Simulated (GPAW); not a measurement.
# zigzag Gd chain, bond 3.146 A: cost and accuracy of the k mesh

Wanted: the cheapest choice of the k mesh that holds the magnetic results of zigzag Gd chain, bond 3.146 A.

Main program and level: GPAW 26.7.0; PBE with U = 6 eV on Gd f; plane waves with GPAW's PAW setups, scalar-relativistic.

### Step 1. Set-up

The cell holds 2 atoms: 2 Gd. Its edges and angles: a = 12.000 Å, b = 12.000 Å, c = 3.775 Å, α = 90.0°, β = 90.0°, γ = 90.0°. model lattice. Vacuum lies along a and b. The structure's axis is c.

Coordinates:

```
Gd
1.0
    12.00000    0.00000    0.00000
     0.00000   12.00000    0.00000
     0.00000    0.00000    3.77520
Gd
2
Cartesian
  4.7416 6.0000 0.0000
  7.2584 6.0000 1.8876
```

### Step 2. Rung 1 (mesh 1×1×2), start ferro ++

The ladder starts at a coarse mesh; cost grows with the number of points.

File order1.py:

```python
import json
import numpy as np
from ase import Atoms
from ase.parallel import paropen, parprint
from gpaw import GPAW

atoms = Atoms(['Gd', 'Gd'],
    cell=[[12.0, 0.0, 0.0],
         [0.0, 12.0, 0.0],
         [0.0, 0.0, 3.7752]],
    scaled_positions=[[0.39513333, 0.5, 0.0],
         [0.60486667, 0.5, 0.5]],
    pbc=True,
    magmoms=[7.0, 7.0])
atoms.calc = GPAW(mode={'name': 'pw', 'ecut': 700},
    xc='PBE',
    kpts={'size': (1, 1, 2), 'gamma': True},
    occupations={'name': 'methfessel-paxton', 'width': 0.1},
    convergence={'density': 1e-05, 'energy': 1e-05},
    maxiter=200,
    setups={'Gd': ':f,6.0'},
    symmetry={'tolerance': 1e-4},
    txt='order1.txt')
e = atoms.get_potential_energy(force_consistent=True)
res = {'free_energy': e, 'energy_sigma0': atoms.get_potential_energy(), 'fermi_energy': atoms.calc.get_fermi_level()}
res['moments'] = atoms.get_magnetic_moments().tolist()
res['total'] = atoms.get_magnetic_moment()
parprint('site moments (muB):', np.round(res['moments'], 3))
parprint(f"total moment: {res['total']:.3f} muB")
parprint(f'free energy: {e:.6f} eV')
atoms.calc.write('order1.gpw')
with paropen('results.json', 'w') as f:
    json.dump(res, f)
```

On the command line:

```sh
$ OMP_NUM_THREADS=1 mpirun -n 2 gpaw python order1.py > order1.log
```

Numbers of over 12 decimals in the logs are rounded to 6 here.

The program printed:

```text
site moments (muB): [7.302 7.302]
total moment: 17.073 muB
free energy: -23.919054 eV

--- order1.txt ---
Input parameters:
  mode=PW(ecut=700),
  convergence={'density': 1e-05, 'energy': 1e-05},
  kpts=MonkhorstPack(size=(1, 1, 2), gamma=True),
  maxiter=200,
  occupations=Occupations(name='methfessel-paxton', width=0.1),
  setups={'Gd': ':f,6.0'},
  symmetry=Symmetry(tolerance=0.0001),
  xc=XC(name='PBE')

Diagonalizing LCAO Hamiltonian
Converting LCAO to pw mode
        .----------------------------.
       /|                            |
      / |                            |
     /  |                            |
    /   |                            |
   /    .----------------------------.
  /    /              Gd            /
 *    /                            /
 |   /                            /
 |  /           Gd               /
 | /                            /
 |/                            /
 *----------------------------*

Atoms  # Å, Bohr magnetons
|   | symbol |        x |        y |        z |    initial magnetic moments |
|---|--------|----------|----------|----------|-----------------------------|
| 0 |     Gd | 4.741600 | 6.000000 | 0.000000 | ( 0.0000,  0.0000,  7.0000) |
| 1 |     Gd | 7.258400 | 6.000000 | 1.887600 | ( 0.0000,  0.0000,  7.0000) |

Unit cell  # Å
| periodic |         x |         y |        z |   lengths |    angles |
|----------|-----------|-----------|----------|-----------|-----------|
|      yes | 12.000000 |  0.000000 | 0.000000 | 12.000000 | 90.000000 |
|      yes |  0.000000 | 12.000000 | 0.000000 | 12.000000 | 90.000000 |
|      yes |  0.000000 |  0.000000 | 3.775200 |  3.775200 | 90.000000 |

Number of symmetries: 4

BZ-sampling:
  Number of BZ points: 2
  Number of IBZ points: 2

  Monkhorst-Pack size: [1, 1, 2]
  Monkhorst-Pack shift: [0.0, 0.0, 0.25]

Plane wave coefficients: 22869
Cutoff: 700.0 eV

Spin-components: 2 (collinear spins)
Bands:           34
Projectors:      16
Spin-degeneracy: 1
Datatype:        complex128

Parallelization:
  kpt:    2
  domain: 1
  band:   1

Density:
  Valence electrons: 36.0
  Components: 2
  Grid points: [75 75 24]
  Charge: 0.0  # |e|

Potential:
  Grid points: [75 75 24]

[... setups left out ...]
Reference energy: -613403.147850  # eV

eigensolver:
  PPCG
  Converge bands: occupied
  niter=2

density mixing:
  MSR1-Mixer
  Pratt-step length: 0.05
  Maximum mixing coefficient: 0.75
  Old densities: 10
  SVD Regularization: 0.005
  Good broyden scale: 1.0
  Trust region scale: 1.0
  Backstep threshold: 4.0
  History deletion threshold: 6.0
  Fourier metric: weight=20.0, sigma=0.015

occupation numbers:
  Methfessel-Paxton:
    width: 0.1000  # eV
    order: 0

poisson solver:
  ecut: 5600.0  # eV

xc functional:
  name: PBE with 2 nearest neighbor stencil

convergence criteria:
- Maximum integral of absolute [dens]ity change: 1e-05 electrons / valence electron
- Maximum [total energy] change in last 3 cyles: 1e-05 eV / valence electron
- Maximum integral of absolute [eigenst]ate change: 4e-08 eV^2 / valence electron
maximum number of iterations: 200

SCF iterations
|iter     |      energy | eigst |  dens |  magmom |
|---------|-------------|-------|-------|---------|
|iter:   1|       0s |  -32.157621 | +0.43 |       | +14.0045|
|iter:   2|       3s |  -29.793867 | -0.77 | -0.74 | +14.0619|
|iter:   3|       6s |  -24.174704 | +0.25 | -0.78 | +15.3941|
|iter:   4|       8s |  -23.869095 | -0.57 | -1.08 | +16.4085|
|iter:   5|      11s |  -23.891965 | -1.75 | -1.55 | +16.7775|
|iter:   6|      14s |  -23.901822 | -2.45 | -1.86 | +16.9965|
|iter:   7|      16s |  -23.902503 | -3.39 | -2.30 | +17.0315|
|iter:   8|      19s |  -23.902560 | -3.92 | -2.87 | +17.0451|
|iter:   9|      22s |  -23.902445c| -4.72 | -3.13 | +17.0581|
|iter:  10|      24s |  -23.902316c| -5.08 | -3.53 | +17.0646|
|iter:  11|      27s |  -23.902267c| -6.47 | -3.94 | +17.0673|
|iter:  12|      30s |  -23.902229c| -7.06 | -4.27 | +17.0691|
|iter:  13|      33s |  -23.902197c| -7.37 | -4.51 | +17.0705|
|iter:  14|      35s |  -23.902169c| -7.57c| -4.73 | +17.0715|
|iter:  15|      38s |  -23.902144c| -7.66c| -4.99 | +17.0724|
|iter:  16|      40s |  -23.902139c| -8.35c| -5.51c| +17.0726|

Converged in 16 steps
Energy contributions relative to reference atoms: (reference = -613403.147850)

Energy contributions:
  Kinetic:          61.866881
  Coulomb:         -51.755694
  Zero:             -0.841071
  External:          0.000000
  Xc:              -33.155340
  Entropy:          -0.033829
  Spinorbit:         0.000000
  ----------------------------
  Free energy:     -23.919054
  Extrapolated:    -23.902139

dipole moment: (0.000013, -0.000001, -21.133889)  # |e|*Ang

Total magnetic moment: (0.000000, 0.000000, 17.072620)

Local magnetic moments
|        x |        y |        z |
|----------|----------|----------|
| 0.000000 | 0.000000 | 7.301836 |  # Gd   0
| 0.000000 | 0.000000 | 7.301834 |  # Gd   1

Fermi level: -1.000
Eigenvalues  # (at kpt = [0.000, 0.000, 0.000])
| band index |      eig [eV] | occ [0-1] |      eig [eV] | occ [0-1] |
|------------|---------------|-----------|---------------|-----------|
|          0 |       -47.632 |     1.000 |       -44.229 |     1.000 |
|        ... |               |           |               |           |
|         11 |       -10.035 |     1.000 |        -0.453 |     0.000 |
|         12 |       -10.034 |     1.000 |        -0.408 |     0.000 |
|         13 |       -10.026 |     1.000 |         0.176 |     0.000 |
|         14 |       -10.013 |     1.000 |         0.177 |     0.000 |
|         15 |        -9.995 |     1.000 |         0.358 |     0.000 |
|         16 |        -9.993 |     1.000 |         0.511 |     0.000 |
|         17 |        -9.993 |     1.000 |         0.969 |     0.000 |
|         18 |        -9.975 |     1.000 |         1.130 |     0.000 |
|         19 |        -9.962 |     1.000 |         1.258 |     0.000 |
|         20 |        -9.939 |     1.000 |         1.261 |     0.000 |
|         21 |        -9.912 |     1.000 |         1.264 |     0.000 |
|         22 |        -4.588 |     1.000 |         1.282 |     0.000 |
|         23 |        -3.274 |     1.000 |         1.303 |     0.000 |
|         24 |        -2.180 |     1.000 |         1.399 |     0.000 |
|         25 |        -1.614 |     1.000 |         1.423 |     0.000 |
|        ... |               |           |               |           |
|         33 |         0.840 |     0.000 |         3.156 |     0.000 |

No gap
No difference between direct/indirect transitions
```

Wall time 45 s (2 MPI ranks of Arm Neoverse V2, shared host); peak memory 1.2 GiB.

This step gave:

```yaml
magnetization: 17.07 μB
final_state: ferromagnetic
largest_moment: 7.302 μB
```

After 16 cycles the largest moment stands at 7.30 μB.

### Step 3. Rung 1 (mesh 1×1×2), start antiferro +-

The second start gives the energy difference between the two end states, the quantity that is followed up the ladder.

order2.py is the script of step 2 with these lines changed:

```diff
@@ -13,3 +13,3 @@
     pbc=True,
-    magmoms=[7.0, 7.0])
+    magmoms=[7.0, -7.0])
 atoms.calc = GPAW(mode={'name': 'pw', 'ecut': 700},
@@ -22,3 +22,3 @@
     symmetry={'tolerance': 1e-4},
-    txt='order1.txt')
+    txt='order2.txt')
 e = atoms.get_potential_energy(force_consistent=True)
@@ -30,3 +30,3 @@
 parprint(f'free energy: {e:.6f} eV')
-atoms.calc.write('order1.gpw')
+atoms.calc.write('order2.gpw')
 with paropen('results.json', 'w') as f:
```

On the command line:

```sh
$ OMP_NUM_THREADS=1 mpirun -n 2 gpaw python order2.py > order2.log
```

The program printed:

```text
site moments (muB): [ 7.156 -7.156]
total moment: -0.000 muB
free energy: -23.388311 eV

--- order2.txt ---
Input parameters:
  mode=PW(ecut=700),
  convergence={'density': 1e-05, 'energy': 1e-05},
  kpts=MonkhorstPack(size=(1, 1, 2), gamma=True),
  maxiter=200,
  occupations=Occupations(name='methfessel-paxton', width=0.1),
  setups={'Gd': ':f,6.0'},
  symmetry=Symmetry(tolerance=0.0001),
  xc=XC(name='PBE')

Diagonalizing LCAO Hamiltonian
Converting LCAO to pw mode
        .----------------------------.
       /|                            |
      / |                            |
     /  |                            |
    /   |                            |
   /    .----------------------------.
  /    /              Gd            /
 *    /                            /
 |   /                            /
 |  /           Gd               /
 | /                            /
 |/                            /
 *----------------------------*

Atoms  # Å, Bohr magnetons
|   | symbol |        x |        y |        z |    initial magnetic moments |
|---|--------|----------|----------|----------|-----------------------------|
| 0 |     Gd | 4.741600 | 6.000000 | 0.000000 | ( 0.0000,  0.0000,  7.0000) |
| 1 |     Gd | 7.258400 | 6.000000 | 1.887600 | ( 0.0000,  0.0000, -7.0000) |

Number of symmetries: 4

BZ-sampling:
  Number of BZ points: 2
  Number of IBZ points: 2

  Monkhorst-Pack size: [1, 1, 2]
  Monkhorst-Pack shift: [0.0, 0.0, 0.25]

Plane wave coefficients: 22869
Cutoff: 700.0 eV

Spin-components: 2 (collinear spins)
Bands:           26
Projectors:      16
Spin-degeneracy: 1
Datatype:        complex128

[...]
|iter:  16|      33s |  -23.369964c| -7.18 | -5.01c|  +0.0000|
|iter:  17|      34s |  -23.369964c| -7.65c| -5.33c|  -0.0000|

Converged in 17 steps
Energy contributions relative to reference atoms: (reference = -613403.147850)

Energy contributions:
  Kinetic:          65.113889
  Coulomb:         -54.600880
  Zero:             -0.885280
  External:          0.000000
  Xc:              -32.979347
  Entropy:          -0.036693
  Spinorbit:         0.000000
  ----------------------------
  Free energy:     -23.388311
  Extrapolated:    -23.369964

dipole moment: (-0.000010, -0.000001, -21.131377)  # |e|*Ang

Total magnetic moment: (0.000000, 0.000000, -0.000004)

Local magnetic moments
|        x |        y |         z |
|----------|----------|-----------|
| 0.000000 | 0.000000 |  7.155949 |  # Gd   0
| 0.000000 | 0.000000 | -7.155950 |  # Gd   1

Fermi level: -1.068
Eigenvalues  # (at kpt = [0.000, 0.000, 0.000])
| band index |      eig [eV] | occ [0-1] |      eig [eV] | occ [0-1] |
|------------|---------------|-----------|---------------|-----------|
|          0 |       -47.144 |     1.000 |       -47.144 |     1.000 |
|        ... |               |           |               |           |
|         10 |        -9.599 |     1.000 |        -9.599 |     1.000 |
|         11 |        -9.575 |     1.000 |        -9.575 |     1.000 |
|         12 |        -9.564 |     1.000 |        -9.564 |     1.000 |
|         13 |        -9.520 |     1.000 |        -9.520 |     1.000 |
[...]
|         22 |         0.199 |     0.000 |         0.199 |     0.000 |
|         23 |         0.339 |     0.000 |         0.339 |     0.000 |
|         24 |         0.859 |     0.000 |         0.859 |     0.000 |
|         25 |         1.042 |     0.000 |         1.042 |     0.000 |

Gap: 0.144 eV
Transition (v -> c):
  (s=1, k=0, n=17, [0.00, 0.00, 0.00]) -> (s=0, k=0, n=18, [0.00, 0.00, 0.00])
No difference between direct/indirect transitions
```

Run time: 40 s. Hardware: 2 MPI ranks; peak memory 1.1 GiB; 79 s of CPU time.

This step gave:

```
magnetization  : 0 μB
final state    : antiferromagnetic
largest moment : 7.156 μB
```

This start lies +265.4 meV a seeded atom from the first; its largest moment is 7.16 μB.

### Step 4. Rung 2 (mesh 1×1×4), start ferro ++

order1.py is the script of step 2 with these lines changed:

```diff
@@ -16,3 +16,3 @@
     xc='PBE',
-    kpts={'size': (1, 1, 2), 'gamma': True},
+    kpts={'size': (1, 1, 4), 'gamma': True},
     occupations={'name': 'methfessel-paxton', 'width': 0.1},
```

On the command line:

```sh
$ OMP_NUM_THREADS=1 mpirun -n 2 gpaw python order1.py > order1.log
```

The program printed:

```text
site moments (muB): [7.433 7.433]
total moment: 17.785 muB
free energy: -23.639926 eV

--- order1.txt ---
Input parameters:
  mode=PW(ecut=700),
  convergence={'density': 1e-05, 'energy': 1e-05},
  kpts=MonkhorstPack(size=(1, 1, 4), gamma=True),
  maxiter=200,
  occupations=Occupations(name='methfessel-paxton', width=0.1),
  setups={'Gd': ':f,6.0'},
  symmetry=Symmetry(tolerance=0.0001),
  xc=XC(name='PBE')

[...]
|         14 |       -10.108 |     1.000 |         0.173 |     0.000 |
[...]
|         23 |        -3.550 |     1.000 |         1.216 |     0.000 |
|         24 |        -2.267 |     1.000 |         1.327 |     0.000 |
|         25 |        -1.646 |     1.000 |         1.356 |     0.000 |
|        ... |               |           |               |           |
|         33 |         0.631 |     0.000 |         3.188 |     0.000 |

No gap
No difference between direct/indirect transitions

[key lines of the parts left out:]
Free energy:     -23.639926
Converged in 17 steps
dipole moment: (0.000001, -0.000001, -21.132130)  # |e|*Ang
Fermi level: -1.263
```

Wall time 64 s (2 MPI ranks); peak memory 1.2 GiB; 2.1 min of CPU time.

Numbers from this step:

```
magnetization  : 17.79 μB
final state    : ferromagnetic
largest moment : 7.433 μB
```

The largest moment moves by +0.13 μB from rung 1, at 1.4 times its CPU time.

### Step 5. Rung 2 (mesh 1×1×4), start antiferro +-

order2.py is the script of step 3 with these lines changed:

```diff
@@ -16,3 +16,3 @@
     xc='PBE',
-    kpts={'size': (1, 1, 2), 'gamma': True},
+    kpts={'size': (1, 1, 4), 'gamma': True},
     occupations={'name': 'methfessel-paxton', 'width': 0.1},
```

On the command line:

```sh
$ OMP_NUM_THREADS=1 mpirun -n 2 gpaw python order2.py > order2.log
```

The program printed:

```text
site moments (muB): [ 7.116 -7.116]
total moment: 0.000 muB
free energy: -22.946748 eV

--- order2.txt ---
Input parameters:
  mode=PW(ecut=700),
  convergence={'density': 1e-05, 'energy': 1e-05},
  kpts=MonkhorstPack(size=(1, 1, 4), gamma=True),
  maxiter=200,
  occupations=Occupations(name='methfessel-paxton', width=0.1),
  setups={'Gd': ':f,6.0'},
  symmetry=Symmetry(tolerance=0.0001),
  xc=XC(name='PBE')

[...]
|         11 |        -9.924 |     1.000 |        -9.924 |     1.000 |
|         12 |        -9.913 |     1.000 |        -9.914 |     1.000 |
[...]
|         22 |        -0.068 |     0.000 |        -0.068 |     0.000 |
|         23 |         0.153 |     0.000 |         0.153 |     0.000 |
|         24 |         0.624 |     0.000 |         0.624 |     0.000 |
|         25 |         0.748 |     0.000 |         0.748 |     0.000 |

No gap
No difference between direct/indirect transitions

[key lines of the parts left out:]
Free energy:     -22.946748
Converged in 16 steps
dipole moment: (0.000033, -0.000001, -21.125749)  # |e|*Ang
Fermi level: -1.462
```

Wall time 49 s (2 MPI ranks); peak memory 1.2 GiB; 99 s of CPU time.

This step gave:

- magnetization: 0 μB
- final state: antiferromagnetic
- largest moment: 7.116 μB

This start lies +346.6 meV a seeded atom from the first, a change of +81.2 meV since rung 1; its largest moment is 7.12 μB.

### Step 6. Rung 3 (mesh 1×1×6), start ferro ++

order1.py is the script of step 4 with these lines changed:

```diff
@@ -16,3 +16,3 @@
     xc='PBE',
-    kpts={'size': (1, 1, 4), 'gamma': True},
+    kpts={'size': (1, 1, 6), 'gamma': True},
     occupations={'name': 'methfessel-paxton', 'width': 0.1},
```

On the command line:

```sh
$ OMP_NUM_THREADS=1 mpirun -n 2 gpaw python order1.py > order1.log
```

The program printed:

```text
site moments (muB): [7.382 7.382]
total moment: 17.333 muB
free energy: -23.615791 eV

--- order1.txt ---
Input parameters:
  mode=PW(ecut=700),
  convergence={'density': 1e-05, 'energy': 1e-05},
  kpts=MonkhorstPack(size=(1, 1, 6), gamma=True),
  maxiter=200,
  occupations=Occupations(name='methfessel-paxton', width=0.1),
  setups={'Gd': ':f,6.0'},
  symmetry=Symmetry(tolerance=0.0001),
  xc=XC(name='PBE')

[...]
|         14 |       -10.110 |     1.000 |         0.132 |     0.000 |
[...]
|         23 |        -3.385 |     1.000 |         1.248 |     0.000 |
|         24 |        -2.219 |     1.000 |         1.309 |     0.000 |
|         25 |        -1.627 |     1.000 |         1.338 |     0.000 |
|        ... |               |           |               |           |
|         33 |         0.715 |     0.000 |         3.117 |     0.000 |

No gap
No difference between direct/indirect transitions

[key lines of the parts left out:]
Free energy:     -23.615791
Converged in 14 steps
dipole moment: (0.000018, -0.000001, -21.131509)  # |e|*Ang
Fermi level: -1.364
```

The job ended after 68 s (2 MPI ranks; peak memory 1.1 GiB).

Numbers from this step:

* magnetization: 17.33 μB
* final state: ferromagnetic
* largest moment: 7.382 μB

The largest moment moves by -0.05 μB from rung 2, at 1.1 times its CPU time.

### Step 7. Rung 3 (mesh 1×1×6), start antiferro +-

order2.py is the script of step 5 with these lines changed:

```diff
@@ -16,3 +16,3 @@
     xc='PBE',
-    kpts={'size': (1, 1, 4), 'gamma': True},
+    kpts={'size': (1, 1, 6), 'gamma': True},
     occupations={'name': 'methfessel-paxton', 'width': 0.1},
```

On the command line:

```sh
$ OMP_NUM_THREADS=1 mpirun -n 2 gpaw python order2.py > order2.log
```

The program printed:

```text
site moments (muB): [ 7.122 -7.122]
total moment: -0.000 muB
free energy: -23.104046 eV

--- order2.txt ---
Input parameters:
  mode=PW(ecut=700),
  convergence={'density': 1e-05, 'energy': 1e-05},
  kpts=MonkhorstPack(size=(1, 1, 6), gamma=True),
  maxiter=200,
  occupations=Occupations(name='methfessel-paxton', width=0.1),
  setups={'Gd': ':f,6.0'},
  symmetry=Symmetry(tolerance=0.0001),
  xc=XC(name='PBE')

[...]
|         12 |        -9.919 |     1.000 |        -9.919 |     1.000 |
|         13 |        -9.871 |     1.000 |        -9.871 |     1.000 |
[...]
|         22 |        -0.098 |     0.000 |        -0.098 |     0.000 |
|         23 |         0.172 |     0.000 |         0.172 |     0.000 |
|         24 |         0.640 |     0.000 |         0.640 |     0.000 |
|         25 |         0.748 |     0.000 |         0.748 |     0.000 |

No gap
No difference between direct/indirect transitions

[key lines of the parts left out:]
Free energy:     -23.104046
Converged in 17 steps
dipole moment: (-0.000004, -0.000001, -21.126931)  # |e|*Ang
Fermi level: -1.383
```

Wall time 63 s (2 MPI ranks); peak memory 1.2 GiB; 2.1 min of CPU time.

This step gave:

```
magnetization  : 0 μB
final state    : antiferromagnetic
largest moment : 7.122 μB
```

This start lies +255.9 meV a seeded atom from the first, a change of -90.7 meV since rung 2; its largest moment is 7.12 μB.

(Continued in part 2 of 2.)

[Logs and program files are shortened in this print: banners, set-up blocks, solver, clock and traceback lines can be left out without a mark of their own.]

[Logs are printed without paths, hosts, clocks, repeated set-up lines and the standing remarks that a program may print on its own settings, such as how far it seeks lower states.]

[Hosts, paths, dates, database ids (printed as entryN), source tags and the programs' standing remarks are cut or masked in the printed files.]

[Where a cell is said to come from a database of computed structures, the database is the Materials Project.]
